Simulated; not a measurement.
## TaTl2Cl6 (started from the K2PtCl6 type) (Fm-3m): how robust is the cRPA U?

Wanted: the sensitivity and cost of U and J for TaTl2Cl6 (started from the K2PtCl6 type) (Fm-3m).

Main program and level: unnamed code; constrained RPA on PBE, plane waves, PAW.

The structure was built from a prototype and need not be the compound's stable phase.

## 1. The starting structure

Symmetry: Fm-3m, No. 225, cubic system. The conventional cell has a = 10.161 Å, b = 10.161 Å, c = 10.161 Å, α = 90.00°, β = 90.00°, γ = 90.00°. Nearest to Tl lie 12 Cl at 3.59 Å. Nearest to Ta lie 6 Cl at 2.41 Å. Nearest to Cl lie 1 Ta at 2.41 Å. Farther neighbours and most contacts between anions are not listed.

As a file:

```cif
data_structure
_symmetry_space_group_name_H-M 'P 1'
_symmetry_Int_Tables_number 1
_cell_length_a 7.1848
_cell_length_b 7.1848
_cell_length_c 7.1848
_cell_angle_alpha 60.000
_cell_angle_beta 60.000
_cell_angle_gamma 60.000
_cell_volume 262.26
loop_
_atom_site_label
_atom_site_type_symbol
_atom_site_fract_x
_atom_site_fract_y
_atom_site_fract_z
_atom_site_occupancy
Tl1 Tl 0.25000 0.25000 0.25000 1
Tl2 Tl 0.75000 0.75000 0.75000 1
Ta3 Ta 0.00000 0.00000 0.00000 1
Cl4 Cl 0.23717 0.23717 0.76283 1
Cl5 Cl 0.76283 0.76283 0.23717 1
Cl6 Cl 0.23717 0.76283 0.23717 1
Cl7 Cl 0.76283 0.23717 0.76283 1
Cl8 Cl 0.76283 0.23717 0.23717 1
Cl9 Cl 0.23717 0.76283 0.76283 1
```

The structure was relaxed with PBE. The structure type comes from a generator and need not be one that this composition takes. The structure was generated from a model, not taken from a measurement. The runs that relaxed it are not among those shown. The program's search for lower electronic states was switched off, so nothing shows that the state found is the lowest. Spin-orbit coupling is left out unless a step names it. The default PAW set here is soft_2. Its files were made with PBE.

## 2. Base: Ta t2g, bands v1 to c2, 2×2×2 mesh, medium accuracy

Constrained RPA screens the interaction with every transition except those inside the target bands, which a later many-body model would treat itself.

The input, input.yaml:

```yaml
crystal:
  lattice:
    - [5.08043442, 0.0, 5.08043442]
    - [5.08043442, 5.08043442, 0.0]
    - [0.0, 5.08043442, 5.08043442]
  atoms:
    - { symbol: Tl, position: [0.25, 0.25, 0.25] }
    - { symbol: Tl, position: [0.75, 0.75, 0.75] }
    - { symbol: Ta, position: [0.0, 0.0, 0.0] }
    - { symbol: Cl, position: [0.237167005, 0.237167005, 0.762832995] }
    - { symbol: Cl, position: [0.762832995, 0.762832995, 0.237167005] }
    - { symbol: Cl, position: [0.237167005, 0.762832995, 0.237167005] }
    - { symbol: Cl, position: [0.762832995, 0.237167005, 0.762832995] }
    - { symbol: Cl, position: [0.762832995, 0.237167005, 0.237167005] }
    - { symbol: Cl, position: [0.237167005, 0.762832995, 0.762832995] }
kpoints:
  mp_grid: { grid: [4, 4, 4] }
hamiltonian:
  xc: pbe
scf:
  occupations: { method: gaussian, width: 0.08 }
  n_extra_bands: 19
  max_iter: 150
  lower_state_search: "off"
output:
  crpa:
    kmesh: [2, 2, 2]
    target_bands: [v1, c2]
    projections: [{ species: Ta, l: d, shell: 5, orbitals: [dxz, dyz, dxy] }]
  local_orbitals:
    kmesh: [4, 4, 4]
    orbitals: [{ species: Ta, l: d, shell: 5, orbitals: [dxz, dyz, dxy] }]
    window: { bands: [v1, c2] }
    seedname: lo
```

Run with:

```console
$ dft run input.yaml --threads 4 --pin off --max-ram 14745MiB --backend cpu --events-out ev --progress --plain --runs-dir out
```

Numbers of over 12 decimals in the logs are rounded to 6 here.

The program printed:

```text
scf.n_extra_bands = 19 over 41 filled bands (N_el = 81.0): the run solves 60 bands
Engine: dft, aarch64-unknown-linux-gnu
Pseudopotentials: kind: paw
Pseudopotential: Tl, paw, valence charge 13, recommended cutoff 420 eV (normal), Tl.paw
Pseudopotential: Ta, paw, valence charge 13, recommended cutoff 420 eV (normal), Ta.paw
Pseudopotential: Cl, paw, valence charge 7, recommended cutoff 420 eV (normal), Cl.paw
Functional definition: PBE
  parameter kappa = 0.804
  parameter beta = 0.066725
  exchange = pbe_x(kappa = kappa, mu = beta*pi^2/3)
  correlation = pbe_c(beta = beta)
Crystal: 9 atoms, lattice volume = 262.260 Å³
Basis set: ecut = 420 eV, 5065 PW (Γ)
Bands: 60, of which v1, the nominal top of the filled ones, is band 41 counted from 1 (40 counted from 0)
Symmetry: 48 space group operations
Space group: Fm-3m (ITA 225), of the structure as read, at distance tolerance 6.4e-5 Å
k-points: 8 of 64
Non-local potential: Tl, projectors of the file, l = 0: 2, l = 1: 2, l = 2: 2, l = 3: 1
Non-local potential: Ta, projectors of the file, l = 0: 3, l = 1: 2, l = 2: 2, l = 3: 1
Non-local potential: Cl, projectors of the file, l = 0: 2, l = 1: 2, l = 2: 2
PAW form: soft (Blöchl's): semilocal exchange-correlation on the pseudo side does not see the compensation charge
PAW one-centre angular grid: Tl, 590 points (default); XC on 64 Gauss nodes
PAW one-centre angular grid: Ta, 590 points (default); XC on 64 Gauss nodes
PAW one-centre angular grid: Cl, 110 points (default); XC on 64 Gauss nodes
Initial density: superposition of atomic densities (neutral atoms: chi_scale 0, normalization atom), corrected by the library's trained network
Initial wavefunctions: pseudopotential atomic-orbital guess
Functional: x = pbe(κ = 0.804, μ = 0.219515), c = pbe(β = 0.066725)
SCF iter   1: F=—  HF=-39308.206139 eV  |F-HF|=—  |Δ(HF+E_count)|=         —  Δρ=1.56e-3  dr2=1.46e-2  ethr=1.77e-3  ⟨swp⟩=6.9  Hψ=2173  notcnv=0  defer=33
preconditioner: auto → LDOS  [insulator: Δε(μ)=0.091 eV  Ē_g=12.967 eV  σ=0.080 eV  W_gap=0.57  n_scr=58 (ndim 8)  ℏωp=19.6 eV  f_vac=0.037  D(μ)=8.14/eV (n_scr^D=58)  ε∞_Penn≈3.3  β→1.0]
SCF iter   2: F=—  HF=-39308.204182 eV  |F-HF|=—  |Δ(HF+E_count)|=   1.96e-3  Δρ=1.15e-3  dr2=1.12e-2  ethr=1.81e-5  ⟨swp⟩=2.1  Hψ=697  notcnv=0  defer=48
SCF iter   3: F=—  HF=-39308.203290 eV  |F-HF|=—  |Δ(HF+E_count)|=   8.92e-4  Δρ=9.81e-4  dr2=5.01e-3  ethr=1.39e-5  ⟨swp⟩=2.0  Hψ=550  notcnv=0  defer=48
SCF iter   4: F=—  HF=-39308.202197 eV  |F-HF|=—  |Δ(HF+E_count)|=   1.09e-3  Δρ=4.25e-4  dr2=1.06e-3  ethr=6.18e-6  ⟨swp⟩=2.1  Hψ=673  notcnv=0  defer=48
SCF iter   5: F=—  HF=-39308.202035 eV  |F-HF|=—  |Δ(HF+E_count)|=   1.62e-4  Δρ=8.81e-5  dr2=3.95e-5  ethr=1.30e-6  ⟨swp⟩=2.1  Hψ=574  notcnv=0  defer=48
SCF iter   6: F=—  HF=-39308.202032 eV  |F-HF|=—  |Δ(HF+E_count)|=   2.87e-6  Δρ=1.76e-5  dr2=8.28e-7  ethr=4.88e-8  ⟨swp⟩=2.1  Hψ=592  notcnv=0  defer=48
SCF iter   7: F=-39308.202032 eV  HF=-39308.202032 eV  |F-HF|=3.34e-9  |Δ(HF+E_count)|=   3.20e-7  Δρ=1.95e-6  dr2=1.70e-8  ethr=1.23e-10  ⟨swp⟩=10.8  Hψ=2285  notcnv=0
SCF 1 converged in 7 iterations: F = -39308.202032 eV  dr2 = 1.70e-8
[...]
NSCF: frozen V_eff on 11 k-points
NSCF: frozen V_eff on 3 k-points
[...]
cRPA screening: q 1/8
cRPA screening: q 2/8
cRPA screening: q 6/8 (q-point 4)
SCF converged after 7 iterations
Free energy (F): -39308.202032 eV
Harris-Foulkes:  -39308.202032 eV  (|F-HF|=3.34e-9)
Internal energy: -39308.175873 eV  (E = F + TS)
E sigma→0 (E₀):  -39308.188953 eV
Entropy (-TS):   -0.026159 eV (-2.907 meV/atom)
Fermi energy:    6.072243 eV
--- Per-component energies (eV) ---
  E_band       = -513.009173
  E_kinetic    = 1989.996906
  E_local      = -5186.307011  (includes V_loc(G=0)·N_el)
  E_nonlocal   = 820.205059
  E_hartree    = 1855.035820
  E_xc         = -1320.586062
  E_vxc        = -1216.416670  (∫ρ·V_xc dr)
  E_paw        = -32674.847526  (= ΣΔE_a)
  E_vpaw       = -630.564630  (= ΣTr[D̂ρ^β])
  E_aug_tail   = 0.000756  (compensation charges beyond the density's cutoff)
  E_ewald      = -4791.673816
  E_smearing   = -0.026159  (= −TS)
  E_closure    = 0.000000  (closes the sum)
  Σ components = -39308.202032   (vs F -39308.202032, Δ=0.00e0)
--- Band table (eV; the first three rows and the last of 8) ---
  k-point 0: bands = [... 37 lower, 2.6689, 2.6689, 2.6689, 5.8720, 5.8720, 5.8720, 9.1282, 9.1282, ... 15 higher]
  k-point 1: bands = [... 37 lower, 2.5223, 2.5223, 2.5751, 5.9926, 6.0380, 6.0380, 8.2263, 8.3711, ... 15 higher]
  k-point 2: bands = [... 37 lower, 2.3235, 2.3235, 2.4432, 6.1315, 6.2030, 6.2030, 7.4697, 7.6454, ... 15 higher]
  k-point 7: bands = [... 37 lower, 2.3110, 2.4177, 2.4177, 6.3185, 6.3185, 6.5038, 7.4076, 7.5860, ... 15 higher]
--- cRPA (band scheme, projected local orbitals): target bands 41..43 (1-based), 3 Wannier function(s), 2×2×2 mesh, 86 bands' worth read of 91 solved, ecut_chi 136.0 eV, v(q+G=0) probe_charge, pair densities all_electron ---
  bands read: the sum over 86 bands ends inside a degenerate multiplet in 1 slot, whose members it reads at an even weight; the widest, k=0: bands 86 to 87 (counted from 1) at 1/2 each
  χ-basis size per q: N_G = 941..960
  window electrons = 1.0000, filled by tetrahedron_uncorrected; constrained ε̄⁻¹(q = 0, 0) head = 0.259285; min gauge Gram eig = 0.6495
  Kanamori averages over each shell's own Wannier functions (sites counted from 0, functions from 1):
    Site 2, 5D, 3 of 5 d orbitals (Wannier functions 1, 2, 3; wannier90's mr 2, 3, 5):
      screened: U = 2.8896 eV, U' = 2.3592 eV, J = 0.2351 eV
      screened, to within: U = 5.9e-3 eV, U' = 5.9e-3 eV, J = 4.8e-4 eV
      bare: V = 9.5329 eV, V' = 8.7939 eV, J = 0.3295 eV
  Hermiticity witness max|P − P†| over intra, direct and exchange elements: 8.88e-15 eV (screened), 1.60e-26 eV (bare)
  Reality witness max|Im| over intra, direct and exchange elements: 3.25e-18 eV (screened), 1.05e-17 eV (bare)
```

It took 31 s on 4 threads of Arm Neoverse V1, shared host; peak memory 1.2 GiB; 1.9 min of CPU time.

Numbers from this step:

| Property | Result |
| --- | --- |
| U | 2.890 eV |
| U prime (inter-orbital) | 2.359 eV |
| J | 0.2351 eV |
| bare V | 9.533 eV |
| bare J | 0.3295 eV |
| stated bound on U | 0.005897 eV |
| U over bare V | 0.3031 |
| electrons in the window | 1.000 |
| head of the constrained inverse dielectric matrix | 0.2593 |
| least eigenvalue of the projection's overlap | 0.6495 |
| target functions | 3 |
| bands in the sums | 86 |
| r.m.s. miss of the model bands | 0.001154 eV |
| width of the target bands | 0.6320 eV |
| weight of the projected orbitals in the window | 0.7347 |

On the Ta t2g shell, screening brings the on-site interaction from 9.5 eV down to U = 2.89 eV.

## 3. Changed: 4×4×4 mesh

Edit input.yaml of step 2 so:

```diff
@@ -26,9 +26,4 @@
   crpa:
-    kmesh: [2, 2, 2]
+    kmesh: [4, 4, 4]
     target_bands: [v1, c2]
     projections: [{ species: Ta, l: d, shell: 5, orbitals: [dxz, dyz, dxy] }]
-  local_orbitals:
-    kmesh: [4, 4, 4]
-    orbitals: [{ species: Ta, l: d, shell: 5, orbitals: [dxz, dyz, dxy] }]
-    window: { bands: [v1, c2] }
-    seedname: lo
```

The program printed:

```text
[...]
Crystal: 9 atoms, lattice volume = 262.260 Å³
Basis set: ecut = 420 eV, 5065 PW (Γ)
Bands: 60, of which v1, the nominal top of the filled ones, is band 41 counted from 1 (40 counted from 0)
Symmetry: 48 space group operations
[...]
k-points: 8 of 64
[...]
SCF iter   1: F=—  HF=-39308.206139 eV  |F-HF|=—  |Δ(HF+E_count)|=         —  Δρ=1.56e-3  dr2=1.46e-2  ethr=1.77e-3  ⟨swp⟩=6.9  Hψ=2173  notcnv=0  defer=33
[...]
SCF iter   7: F=-39308.202032 eV  HF=-39308.202032 eV  |F-HF|=3.34e-9  |Δ(HF+E_count)|=   3.20e-7  Δρ=1.95e-6  dr2=1.70e-8  ethr=1.23e-10  ⟨swp⟩=10.8  Hψ=2285  notcnv=0
SCF 1 converged in 7 iterations: F = -39308.202032 eV  dr2 = 1.70e-8
[...]
NSCF: frozen V_eff on 8 k-points
[...]
cRPA screening: q 1/64
cRPA screening: q 2/64
cRPA screening: q 10/64 (q-point 3)
cRPA screening: q 14/64 (q-point 6)
cRPA screening: q 20/64 (q-point 7)
cRPA screening: q 44/64 (q-point 8)
cRPA screening: q 56/64 (q-point 11)
cRPA screening: q 59/64 (q-point 28)
SCF converged after 7 iterations
Free energy (F): -39308.202032 eV
[...]
Internal energy: -39308.175873 eV  (E = F + TS)
E sigma→0 (E₀):  -39308.188953 eV
Entropy (-TS):   -0.026159 eV (-2.907 meV/atom)
Fermi energy:    6.072243 eV
[...]
--- Band table (eV; the first three rows and the last of 8) ---
  k-point 0: bands = [... 37 lower, 2.6689, 2.6689, 2.6689, 5.8720, 5.8720, 5.8720, 9.1282, 9.1282, ... 15 higher]
  k-point 1: bands = [... 37 lower, 2.5223, 2.5223, 2.5751, 5.9926, 6.0380, 6.0380, 8.2263, 8.3711, ... 15 higher]
  k-point 2: bands = [... 37 lower, 2.3235, 2.3235, 2.4432, 6.1315, 6.2030, 6.2030, 7.4697, 7.6454, ... 15 higher]
  k-point 7: bands = [... 37 lower, 2.3110, 2.4177, 2.4177, 6.3185, 6.3185, 6.5038, 7.4076, 7.5860, ... 15 higher]
[...]
χ-basis size per q: N_G = 931..960
[...]
Site 2, 5D, 3 of 5 d orbitals (Wannier functions 1, 2, 3; wannier90's mr 2, 3, 5):
      screened: U = 2.9452 eV, U' = 2.4142 eV, J = 0.2355 eV
      screened, to within: U = 6.4e-3 eV, U' = 6.4e-3 eV, J = 4.8e-4 eV
      bare: V = 9.4279 eV, V' = 8.6873 eV, J = 0.3303 eV
[...]
```

Elapsed: 5 min, on 4 threads; peak memory 1.6 GiB; 19 min of CPU time.

Numbers from this step:

```
U                                                 : 2.945 eV
U prime (inter-orbital)                           : 2.414 eV
J                                                 : 0.2355 eV
bare V                                            : 9.428 eV
bare J                                            : 0.3303 eV
stated bound on U                                 : 0.006370 eV
U over bare V                                     : 0.3124
electrons in the window                           : 1.0000
head of the constrained inverse dielectric matrix : 0.2874
least eigenvalue of the projection's overlap      : 0.6495
target functions                                  : 3
bands in the sums                                 : 86
width of the target bands                         : 0.6320 eV
weight of the projected orbitals in the window    : 0.7347
```

On the Ta t2g shell, screening brings the on-site interaction from 9.4 eV down to U = 2.95 eV.

## 4. Changed: sums over states on smooth products

Edit input.yaml of step 3 so:

```diff
@@ -26,4 +26,8 @@
   crpa:
-    kmesh: [4, 4, 4]
+    kmesh: [2, 2, 2]
     target_bands: [v1, c2]
     projections: [{ species: Ta, l: d, shell: 5, orbitals: [dxz, dyz, dxy] }]
+    accuracy: sum_over_states
+    pair_densities: pseudo
+    n_empty_bands: 82
+    ecut_chi: 136
```

The program printed:

```text
[...]
Crystal: 9 atoms, lattice volume = 262.260 Å³
Basis set: ecut = 420 eV, 5065 PW (Γ)
Bands: 60, of which v1, the nominal top of the filled ones, is band 41 counted from 1 (40 counted from 0)
Symmetry: 48 space group operations
[...]
k-points: 8 of 64
[...]
χ-basis size per q: N_G = 941..960
[...]
U and J over all bands: no bound (output.crpa.accuracy: sum_over_states); those below are of the sums over the bands read on the sphere of ecut_chi alone
[...]
Site 2, 5D, 3 of 5 d orbitals (Wannier functions 1, 2, 3; wannier90's mr 2, 3, 5):
      screened: U = 3.0063 eV, U' = 2.3889 eV, J = 0.2711 eV
      bare: V = 9.5329 eV, V' = 8.7939 eV, J = 0.3295 eV
[...]
[key lines of the parts left out:]
SCF converged after 7 iterations
Free energy (F): -39308.202032 eV
Fermi energy:    6.072243 eV
```

It took 7.3 s on 4 threads; peak memory 0.75 GiB.

This variant gives U = 3.01 eV against 2.89 eV. It is a finite sum over empty states with no bound on its error and stays out of the table below.

## 5. Changed: sums over states

Edit input.yaml of step 4 so:

```diff
@@ -30,4 +30,3 @@
     accuracy: sum_over_states
-    pair_densities: pseudo
-    n_empty_bands: 82
+    n_empty_bands: 41
     ecut_chi: 136
```

The program printed:

```text
[...]
Crystal: 9 atoms, lattice volume = 262.260 Å³
Basis set: ecut = 420 eV, 5065 PW (Γ)
Bands: 60, of which v1, the nominal top of the filled ones, is band 41 counted from 1 (40 counted from 0)
Symmetry: 48 space group operations
[...]
k-points: 8 of 64
[...]
k-point 2: bands = [... 37 lower, 2.3235, 2.3235, 2.4432, 6.1315, 6.2030, 6.2030, 7.4697, 7.6454, ... 15 higher]
  k-point 7: bands = [... 37 lower, 2.3110, 2.4177, 2.4177, 6.3185, 6.3185, 6.5038, 7.4076, 7.5860, ... 15 higher]
[...]
χ-basis size per q: N_G = 941..960
[...]
Site 2, 5D, 3 of 5 d orbitals (Wannier functions 1, 2, 3; wannier90's mr 2, 3, 5):
      screened: U = 3.0385 eV, U' = 2.4373 eV, J = 0.2621 eV
      bare: V = 9.5329 eV, V' = 8.7939 eV, J = 0.3295 eV
[...]
[key lines of the parts left out:]
SCF converged after 7 iterations
Free energy (F): -39308.202032 eV
Fermi energy:    6.072243 eV
```

The job ended after 7.3 s (4 threads; peak memory 0.73 GiB; 26 s of CPU time).

This variant gives U = 3.04 eV against 2.89 eV. It is a finite sum over empty states with no bound on its error and stays out of the table below.

(Part 1 of 2 ends here.)

[Paths, hosts, dates, memory and timing lines, banners, echoed tables and standing remarks are left out of the program output.]

[Logs are printed without paths, hosts, clocks, repeated set-up lines and the standing remarks that a program may print on its own settings, such as how far it seeks lower states.]

[Runs of the session that timed out or met a known fault of the program may be left out.]

[Hosts, paths, dates, database ids (printed as entryN), source tags and the programs' standing remarks are cut or masked in the printed files.]
